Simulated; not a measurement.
**In2Se2 bilayer (AB) in a perpendicular field**

Wanted: the out-of-plane response of the In2Se2 bilayer (AB). A positive field points along +c.

Main program and level: unnamed code; plane-wave DFT, RPBE-D3(BJ), built-in PAW, in the first sound run; inputs show where later runs differ.

### 1. The structure

The cell holds 8 atoms: 4 Se and 4 In. Its edges and angles: a = 4.134 Å, b = 4.134 Å, c = 31.386 Å, α = 90.0°, β = 90.0°, γ = 120.0°. Regions: layer 1: In2Se2, 4 atoms (2 Se and 2 In); layer 2: In2Se2, 4 atoms (2 Se and 2 In). Vacuum lies along c.

### 2. Relaxation

The starting cell is a guess, so the in-plane lattice and the atoms are relaxed first, with the slab cut off from its images along the normal. The program lengthens the vector along the normal by itself, so c and the volume that it reports differ from the typed ones.

Contents of input.yaml:

```yaml
crystal:
  lattice:
    - [4.134, 0.0, 0.0]
    - [-2.067, 3.5801490192, 0.0]
    - [0.0, 0.0, 31.3858189283]
  atoms:
    - { symbol: Se, position: [0.3333333333, 0.6666666667, 0.2867537094] }
    - { symbol: In, position: [0.0, 0.0, 0.3234408111] }
    - { symbol: In, position: [0.0, 0.0, 0.4139275372] }
    - { symbol: Se, position: [0.3333333333, 0.6666666667, 0.4506146389] }
    - { symbol: Se, position: [0.6666666667, 0.3333333333, 0.5493853611] }
    - { symbol: In, position: [0.3333333333, 0.6666666667, 0.5860724628] }
    - { symbol: In, position: [0.3333333333, 0.6666666667, 0.6765591889] }
    - { symbol: Se, position: [0.6666666667, 0.3333333333, 0.7132462906] }
  periodic: [true, true, false]
kpoints:
  mp_grid: { grid: [12, 12, 1] }
hamiltonian:
  xc: rpbe
  dispersion: d3bj
scf:
  occupations: { method: fermi_dirac, width: 0.05 }
  convergence: { dr2_threshold: 1.0e-09 }
relax:
  f_tol: 0.004
  max_steps: 90
  cell: {}
output:
  write_potential: true
  write_density: true
  volumetric_format: npy
```

Started as:

```bash
$ dft run input.yaml --threads 8 --pin off --max-ram 12288MiB --backend cpu --events-out ev --progress --plain --runs-dir out
```

Numbers of over 12 decimals in the logs are rounded to 6 here.

Output:

```text
Warning: crystal.periodic: the lattice vector that does not repeat stood 0.000° off the slab's normal, 31.386 Å along it as the deck builds it. The run solves the slab on a vector along the normal, 50.572 Å long, with every atom where it was (on the deck's vector they left 18.00 Å outside them, and the widest stretch free of ions among them is 3.10 Å). A fractional position that the run reports is one of the run's ce [...]
Warning: relax.cell: scf.convergence.dr2_threshold = 1e-9 eV is looser than the 1.46279956192e-10 eV advised for a relaxation that steers and ends on the stress (1e-10 eV for each atom of the cell: 8, times the square of relax.cell.stress_2d_tol = 0.05 N/m over 23.4 Å (the atoms' height at the walk's start and 5 Å past either face), 2.138e-2 GPa, over a crystal's default 0.05). What an SCF threshold leaves in a stress goes as its square root, and in the free energy as the threshold itself, and one threshold admits the most on a small cell: [figures from the program's tests cut] Set scf.convergence.dr2_threshold to 1.46279956192e-10 eV or tighter. [rest of the remark cut]
crystal.periodic: the lattice vector that does not repeat stood 0.000° off the slab's normal, 31.386 Å along it as the deck builds it. The run solves the slab on a vector along the normal, 50.572 Å long, with every atom where it was (on the deck's vector they left 18.00 Å outside them, and the widest stretch free of ions among them is 3.10 Å). A fractional position that the run reports is one of the run's cell, which [...]
Engine: dft, aarch64-unknown-linux-gnu
Pseudopotentials: kind: paw
Pseudopotential: Se, paw, valence charge 16, recommended cutoff 420 eV (normal), Se.paw
Pseudopotential: In, paw, valence charge 13, recommended cutoff 420 eV (normal), In.paw
Functional definition: RPBE
  parameter kappa = 0.804
  parameter beta = 0.066725
  exchange = rpbe_x(kappa = kappa, mu = beta*pi^2/3)
  correlation = pbe_c(beta = beta)
Crystal: 8 atoms, lattice volume = 748.477 Å³
Basis set: ecut = 420 eV, 14401 PW (Γ), exchange–correlation on 60×60×720 points (8 copies of the dense FFT grid, shifted against one another)
Bands: 70, of which v1, the nominal top of the filled ones, is band 58 counted from 1 (57 counted from 0)
Symmetry: 6 space group operations
Space group: P3m1 (ITA 156), of the structure as read, at distance tolerance 9.1e-5 Å
k-points: 19 of 144 (time reversal used)
Non-local potential: Se, projectors of the file, l = 0: 2, l = 1: 2, l = 2: 3, l = 3: 1
Non-local potential: In, projectors of the file, l = 0: 2, l = 1: 2, l = 2: 2, l = 3: 2
PAW form: soft (Blöchl's): semilocal exchange-correlation on the pseudo side does not see the compensation charge
PAW frozen core: Se, regenerated for the run's functional, and the local potential with it (the file was generated under x = pbe(κ = 0.804, μ = 0.219515), c = pbe(β = 0.066725))
PAW frozen core: In, regenerated for the run's functional, and the local potential with it (the file was generated under x = pbe(κ = 0.804, μ = 0.219515), c = pbe(β = 0.066725))
PAW one-centre angular grid: Se, 590 points (default); XC on 64 Gauss nodes
PAW one-centre angular grid: In, 590 points (default); XC on 64 Gauss nodes
Initial density: superposition of atomic densities (neutral atoms: chi_scale 0, normalization atom), corrected by the library's trained network
Initial wavefunctions: pseudopotential atomic-orbital guess
Functional: x = rpbe, c = pbe(β = 0.066725)
SCF iter   1: F=—  HF=-44339.664895 eV  |F-HF|=—  |Δ(HF+E_count)|=         —  Δρ=1.50e-3  dr2=2.03e-2  ethr=1.77e-3  ⟨swp⟩=10.1  Hψ=6558  notcnv=0  defer=21
preconditioner: auto → Resta (q_TF=auto, 2.000 Å⁻¹)  ε∞=1.7  [insulator: Δε(μ)=0.606 eV  Ē_g=13.946 eV  σ=0.050 eV  W_gap=0.99  n_scr=122 (ndim 8)  ℏωp=11.8 eV  f_vac=0.670  D(μ)=0.00/eV (n_scr^D=0)  ε∞_Penn≈1.7  vacuum switching on, ρ_ref=1.4e-2 e/Å³]
SCF iter   2: F=—  HF=-44339.666844 eV  |F-HF|=—  |Δ(HF+E_count)|=   1.95e-3  Δρ=7.06e-4  dr2=3.33e-2  ethr=1.75e-5  ⟨swp⟩=3.1  Hψ=3123  notcnv=0  defer=122
SCF iter   3: F=—  HF=-44339.665236 eV  |F-HF|=—  |Δ(HF+E_count)|=   1.61e-3  Δρ=5.39e-4  dr2=1.47e-2  ethr=1.75e-5  ⟨swp⟩=2.1  Hψ=1495  notcnv=0  defer=122
SCF iter   4: F=—  HF=-44339.664491 eV  |F-HF|=—  |Δ(HF+E_count)|=   7.45e-4  Δρ=2.86e-4  dr2=1.84e-3  ethr=1.27e-5  ⟨swp⟩=1.9  Hψ=1304  notcnv=0  defer=122
SCF iter   5: F=—  HF=-44339.664577 eV  |F-HF|=—  |Δ(HF+E_count)|=   8.67e-5  Δρ=1.27e-4  dr2=5.95e-4  ethr=1.58e-6  ⟨swp⟩=2.9  Hψ=1565  notcnv=0  defer=122
SCF iter   6: F=—  HF=-44339.664605 eV  |F-HF|=—  |Δ(HF+E_count)|=   2.81e-5  Δρ=6.35e-5  dr2=2.18e-4  ethr=5.13e-7  ⟨swp⟩=2.2  Hψ=1415  notcnv=0  defer=122
SCF iter   7: F=—  HF=-44339.664616 eV  |F-HF|=—  |Δ(HF+E_count)|=   1.06e-5  Δρ=2.75e-5  dr2=2.77e-5  ethr=1.88e-7  ⟨swp⟩=1.9  Hψ=1379  notcnv=0  defer=122
SCF iter   8: F=—  HF=-44339.664618 eV  |F-HF|=—  |Δ(HF+E_count)|=   2.35e-6  Δρ=1.04e-5  dr2=1.30e-6  ethr=2.38e-8  ⟨swp⟩=3.1  Hψ=1816  notcnv=0  defer=122
SCF iter   9: F=—  HF=-44339.664650 eV  |F-HF|=—  |Δ(HF+E_count)|=   3.21e-5  Δρ=3.47e-6  dr2=3.98e-7  ethr=1.12e-9  ⟨swp⟩=3.1  Hψ=2480  notcnv=0  defer=122
SCF iter  10: F=—  HF=-44339.664651 eV  |F-HF|=—  |Δ(HF+E_count)|=   5.56e-8  Δρ=1.55e-6  dr2=4.52e-8  ethr=3.43e-10  ⟨swp⟩=2.7  Hψ=1947  notcnv=0  defer=122
SCF iter  11: F=—  HF=-44339.664651 eV  |F-HF|=—  |Δ(HF+E_count)|=   8.37e-9  Δρ=7.74e-7  dr2=8.41e-9  ethr=3.90e-11  ⟨swp⟩=2.8  Hψ=2109  notcnv=0  defer=122
SCF iter  12: F=—  HF=-44339.664651 eV  |F-HF|=—  |Δ(HF+E_count)|=   1.13e-8  Δρ=2.66e-7  dr2=1.28e-9  ethr=7.25e-12  ⟨swp⟩=2.9  Hψ=2051  notcnv=0  defer=122
SCF iter  13: F=—  HF=-44339.664651 eV  |F-HF|=—  |Δ(HF+E_count)|=   2.78e-9  Δρ=1.47e-7  dr2=1.34e-9  ethr=1.00e-12  ⟨swp⟩=9.4  Hψ=8289  notcnv=0
SCF iter  14: F=-44339.664651 eV  HF=-44339.664651 eV  |F-HF|=3.49e-10  |Δ(HF+E_count)|=  2.26e-10  Δρ=5.82e-8  dr2=4.29e-11  ethr=1.00e-12  ⟨swp⟩=6.2  Hψ=7191  notcnv=0
SCF 1 converged in 14 iterations: F = -44339.664651 eV  dr2 = 4.29e-11
  greatest PAW one-centre occupation: 1.000 electrons in one spin orbital (limit 2), on the Se atom at site 3 (counted from 0), in its partial waves of l = 2
relax step   1: F+E_penalty+E_count = -44339.66465054 eV  Δ(F+E_penalty+E_count) = +0.000e0 eV  max|allowed force component| = 7.014e-1 eV/Å  Δτ_max = 0.0000 Å  P = -8.891 N/m  Ω = 748.477 Å³  fix = [c, alpha, beta]  reactions: c +0.000 N/m  (14 SCF iters, accepted)
Crystal: 8 atoms, lattice volume = 689.707 Å³
[...]
relax step   4: F+E_penalty+E_count = -44340.84644636 eV  Δ(F+E_penalty+E_count) = -6.052e-2 eV  max|allowed force component| = 4.085e-1 eV/Å  Δτ_max = 0.1904 Å  P = +0.463 N/m  Ω = 608.126 Å³  energy of the carried Pulay correction = +1.100e-2 eV  fix = [c, alpha, beta]  reactions: c +0.000 N/m  (15 SCF iters, accepted)
[...]
relax step   5: F+E_penalty+E_count = -44340.87196209 eV  Δ(F+E_penalty+E_count) = -2.552e-2 eV  max|allowed force component| = 9.661e-2 eV/Å  Δτ_max = 0.1171 Å  P = -0.210 N/m  Ω = 614.803 Å³  energy of the carried Pulay correction = +1.039e-2 eV  fix = [c, alpha, beta]  reactions: c -0.000 N/m  (15 SCF iters, accepted)
[...]
relax step   6: F+E_penalty+E_count = -44340.87530340 eV  Δ(F+E_penalty+E_count) = -3.341e-3 eV  max|allowed force component| = 1.507e-2 eV/Å  Δτ_max = 0.0279 Å  P = -0.012 N/m  Ω = 613.634 Å³  energy of the carried Pulay correction = +1.049e-2 eV  fix = [c, alpha, beta]  reactions: c -0.000 N/m  (11 SCF iters, accepted)
[...]
relax step   7: F+E_penalty+E_count = -44340.87536667 eV  Δ(F+E_penalty+E_count) = -6.327e-5 eV  max|allowed force component| = 1.645e-2 eV/Å  Δτ_max = 0.0099 Å  P = -0.006 N/m  Ω = 614.177 Å³  energy of the carried Pulay correction = +1.044e-2 eV  fix = [c, alpha, beta]  reactions: c -0.000 N/m  (10 SCF iters, accepted)
[...]
relax step   8: F+E_penalty+E_count = -44340.87541851 eV  Δ(F+E_penalty+E_count) = -5.184e-5 eV  max|allowed force component| = 1.709e-4 eV/Å  Δτ_max = 0.0015 Å  P = -0.002 N/m  Ω = 613.872 Å³  energy of the carried Pulay correction = +1.047e-2 eV  fix = [c, alpha, beta]  reactions: c -0.000 N/m  (9 SCF iters, accepted)
Basis set: ecut = 420 eV, 12085 PW (Γ), exchange–correlation on 54×54×720 points (8 copies of the dense FFT grid, shifted against one another)
Initial wavefunctions: pseudopotential atomic-orbital guess (no wavefunctions were taken with the density)
iter 1 solved again at ethr=3.32e-7 eV; its pass at ethr=3.10e-3 eV (dr2=3.85e-4 eV) is discarded
SCF iter   1: F=—  HF=-44340.867907 eV  |F-HF|=—  |Δ(HF+E_count)|=         —  Δρ=1.50e-4  dr2=2.26e-5  ethr=3.32e-7  ⟨swp⟩=5.1  Hψ=12026  notcnv=0
preconditioner: auto → Resta (q_TF=auto, 2.067 Å⁻¹)  ε∞=1.8  [insulator: Δε(μ)=1.521 eV  Ē_g=14.321 eV  σ=0.050 eV  W_gap=1.00  n_scr=98 (ndim 8)  ℏωp=13.1 eV  f_vac=0.671  D(μ)=0.00/eV (n_scr^D=0)  ε∞_Penn≈1.8  vacuum switching on, ρ_ref=1.5e-2 e/Å³]
SCF iter   2: F=—  HF=-44340.867918 eV  |F-HF|=—  |Δ(HF+E_count)|=   1.10e-5  Δρ=7.12e-5  dr2=5.07e-6  ethr=1.95e-8  ⟨swp⟩=3.6  Hψ=3332  notcnv=0
SCF iter   3: F=—  HF=-44340.867960 eV  |F-HF|=—  |Δ(HF+E_count)|=   4.12e-5  Δρ=1.49e-5  dr2=3.89e-7  ethr=4.37e-9  ⟨swp⟩=2.0  Hψ=2052  notcnv=0
SCF iter   4: F=—  HF=-44340.867960 eV  |F-HF|=—  |Δ(HF+E_count)|=   8.11e-7  Δρ=4.34e-6  dr2=2.85e-6  ethr=3.35e-10  ⟨swp⟩=3.7  Hψ=2966  notcnv=0
SCF iter   5: F=—  HF=-44340.867960 eV  |F-HF|=—  |Δ(HF+E_count)|=   2.39e-7  Δρ=1.13e-6  dr2=7.95e-8  ethr=3.35e-10  ⟨swp⟩=2.3  Hψ=1726  notcnv=0
SCF iter   6: F=—  HF=-44340.867960 eV  |F-HF|=—  |Δ(HF+E_count)|=   1.68e-9  Δρ=8.29e-7  dr2=3.41e-8  ethr=6.86e-11  ⟨swp⟩=2.5  Hψ=1797  notcnv=0
SCF iter   7: F=—  HF=-44340.867960 eV  |F-HF|=—  |Δ(HF+E_count)|=  2.55e-10  Δρ=4.31e-7  dr2=3.62e-9  ethr=2.94e-11  ⟨swp⟩=1.7  Hψ=1416  notcnv=0
SCF iter   8: F=-44340.867960 eV  HF=-44340.867960 eV  |F-HF|=2.84e-10  |Δ(HF+E_count)|=  4.22e-10  Δρ=1.92e-7  dr2=2.86e-10  ethr=1.00e-12  ⟨swp⟩=14.4  Hψ=9861  notcnv=0
SCF 9 converged in 8 iterations: F = -44340.867960 eV  dr2 = 2.86e-10
relax step   9: F+E_penalty+E_count = -44340.86796007 eV  Δ(F+E_penalty+E_count) = +7.458e-3 eV  max|allowed force component| = 7.943e-4 eV/Å  Δτ_max = 0.0000 Å  P = -0.046 N/m  Ω = 613.872 Å³  fix = [c, alpha, beta]  reactions: c -0.000 N/m  stress off target by 4.62e-2 N/m on what of the cell is left free  SCF on the basis re-selected at this cell (its energy is not comparable with the rows above)  (8 SCF iters)
basis re-selected at this cell: Δ(F+E_penalty+E_count) = +7.458e-3 eV, ΔP = -0.045 N/m vs the last step (what re-selecting the basis moved, of the pressure what is left beyond the Pulay correction that the steps carried, after the strain that the cell walked since its last selection, with what the two solves' SCF thresholds leave and, on support functions, any second-order correction that the steps lacked; it is no measure of the basis error at this ecutwfc). The dense FFT grid was sized anew with the basis: this SCF ran on 27×27×360 points, the steps before it on 30×30×360, so part of this shift can come from that change (see relax.cell in the input reference). [rest of the remark cut]
SCF converged after 8 iterations
Free energy (F): -44340.867960 eV
Harris-Foulkes:  -44340.867960 eV  (|F-HF|=2.84e-10)
Internal energy: -44340.867960 eV  (E = F + TS)
E sigma→0 (E₀):  -44340.867960 eV
Entropy (-TS):   -0.000000 eV (-0.000 meV/atom)
Fermi energy:    -4.642023 eV
--- Per-component energies (eV) ---
  E_band       = -3264.548193
  E_kinetic    = 1458.209662
  E_local      = -759290.083006  (includes V_loc(G=0)·N_el)
  E_nonlocal   = -922.064152
  E_hartree    = 378306.898983
  E_xc         = -1286.010670
  E_vxc        = -795.330848  (∫ρ·V_xc dr)
  E_paw        = -24319.563147  (= ΣΔE_a)
  E_vpaw       = -329.080999  (= ΣTr[D̂ρ^β])
  E_aug_tail   = -0.002235  (compensation charges beyond the density's cutoff)
  E_ewald      = 361725.493694
  E_disp       = -12.918118  (pairwise vdW)
  E_core_change = -0.828972  (= ΣΔE_core)
  E_smearing   = -0.000000  (= −TS)
  E_closure    = -0.000000  (closes the sum)
  Σ components = -44340.867960   (vs F -44340.867960, Δ=0.00e0)
--- Forces (eV/Å), atoms counted from 1 ---
  atom   1  Se     0.00000000     0.00000000    -0.00079431
  atom   2  In     0.00000000    -0.00000000     0.00041511
  atom   3  In     0.00000000    -0.00000000    -0.00066937
  atom   4  Se     0.00000000     0.00000000     0.00066532
  atom   5  Se     0.00000000     0.00000000    -0.00064454
  atom   6  In     0.00000000    -0.00000000     0.00067815
  atom   7  In     0.00000000    -0.00000000    -0.00044490
  atom   8  Se     0.00000000     0.00000000     0.00079414
  max |Σ_I F_I| component: 3.89e-7 eV/Å
--- 2D stress c σ (N/m, compression-positive) ---
       -0.046231      -0.000000      -0.000000
       -0.000000      -0.046231      -0.000000
       -0.000000      -0.000000      -0.000000
  P = ½ c Tr σ = -0.0462 N/m
--- Band table (eV; the first three rows and the last of 19) ---
  k-point 0: bands = [... 54 lower, -5.6649, -5.6649, -5.6115, -5.6115, -3.6520, -2.7313, -1.8675, -1.5222, ... 8 higher]
  k-point 1: bands = [... 54 lower, -5.8226, -5.7609, -5.6799, -5.5278, -3.2390, -2.5144, -1.4192, -1.3494, ... 8 higher]
  k-point 2: bands = [... 54 lower, -6.0863, -6.0203, -5.8677, -5.4404, -2.7396, -2.4589, -1.6663, -1.4408, ... 8 higher]
  k-point 18: bands = [... 54 lower, -7.5141, -7.2867, -7.1529, -6.7485, -3.8913, -3.6189, -2.5464, -2.4572, ... 8 higher]
  the weakly bound empty levels are not read free of the cell's end (no_gap_told)
--- Relaxed structure (8 steps of the walk, 8 accepted, 1 SCFs on fresh bases) ---
  F+E_penalty+E_count = -44340.86796007 eV   max|allowed force component| = 7.943e-4 eV/Å   (the final SCF, on the basis selected at the relaxed cell)
  cell:  # Å, volume = 613.8722 Å³
    - [3.743865, 0.0, 0]
    - [-1.871932, 3.242282, 0]
    - [0, 0, 50.571638]
  atoms:
    - { symbol: Se, position: [0.333333, 0.666667, 0.178550] }
    - { symbol: In, position: [1.850371707762447e-17, 4.62592926916378e-17, 0.206376] }
    - { symbol: In, position: [1.850371707762447e-17, 4.62592926916378e-17, 0.259780] }
    - { symbol: Se, position: [0.333333, 0.666667, 0.287527] }
    - { symbol: Se, position: [0.666667, 0.333333, 0.333004] }
    - { symbol: In, position: [0.333333, 0.666667, 0.360860] }
    - { symbol: In, position: [0.333333, 0.666667, 0.414280] }
    - { symbol: Se, position: [0.666667, 0.333333, 0.442107] }
```

Wall time 2.4 min (8 threads of Arm Neoverse V2, shared host); peak memory 2.5 GiB.

The steps of the relaxation:

| step | energy less that of the first step (eV) | largest force component (eV/Å) | volume (Å³) |
| --- | --- | --- | --- |
| 1 | 0.0000 | 0.7014 | 748.48 |
| 2 | -0.4172 | 2.1355 | 689.71 |
| 3 | -1.1213 | 0.1069 | 642.60 |
| 4 | -1.1818 | 0.4084 | 608.13 |
| 5 | -1.2073 | 0.0966 | 614.80 |
| 6 | -1.2107 | 0.0151 | 613.63 |
| 7 | -1.2107 | 0.0164 | 614.18 |
| 8 | -1.2108 | 0.0002 | 613.87 |
| 9* | -1.2033 | 0.0008 | 613.87 |

Relaxation steps marked * repeat the geometry before them on a plane-wave basis chosen anew for their cell, so energy and pressure can jump there.

The run keeps the 6 symmetry operations that it works with, so distortions that break them were not tested.

| cell as run | before | after | change |
| --- | --- | --- | --- |
| a (Å) | 4.134 | 3.744 | -9.4 % |
| b (Å) | 4.134 | 3.744 | -9.4 % |

The atoms that moved most (Å, along periodic axes as changes of fractional coordinates times the final cell, across vacuum about the mean position):

| atom | dx | dy | dz | length |
| --- | --- | --- | --- | --- |
| Se5 | 0.000 | 0.000 | -0.402 | 0.402 |
| Se4 | 0.000 | 0.000 | 0.398 | 0.398 |
| In2 | 0.000 | 0.000 | 0.285 | 0.285 |
| In7 | 0.000 | 0.000 | -0.284 | 0.284 |
| In3 | 0.000 | 0.000 | 0.146 | 0.146 |
| In6 | 0.000 | 0.000 | -0.145 | 0.145 |
| Se1 | 0.000 | 0.000 | 0.030 | 0.030 |
| Se8 | 0.000 | 0.000 | -0.028 | 0.028 |

The lattice constant a goes from 4.134 to 3.744 Å.

[end of part 1 of 4]

[Logs are printed without paths, hosts, clocks, repeated set-up lines and the standing remarks that a program may print on its own settings, such as how far it seeks lower states.]

[Hosts, paths, dates, database ids (printed as entryN), source tags and the programs' standing remarks are cut or masked in the printed files.]

[Maps of the electrostatic potential energy from the program leave out the sawtooth potential of an applied field or a dipole correction, so their vacuum need not be flat; planar profiles and work functions include it.]
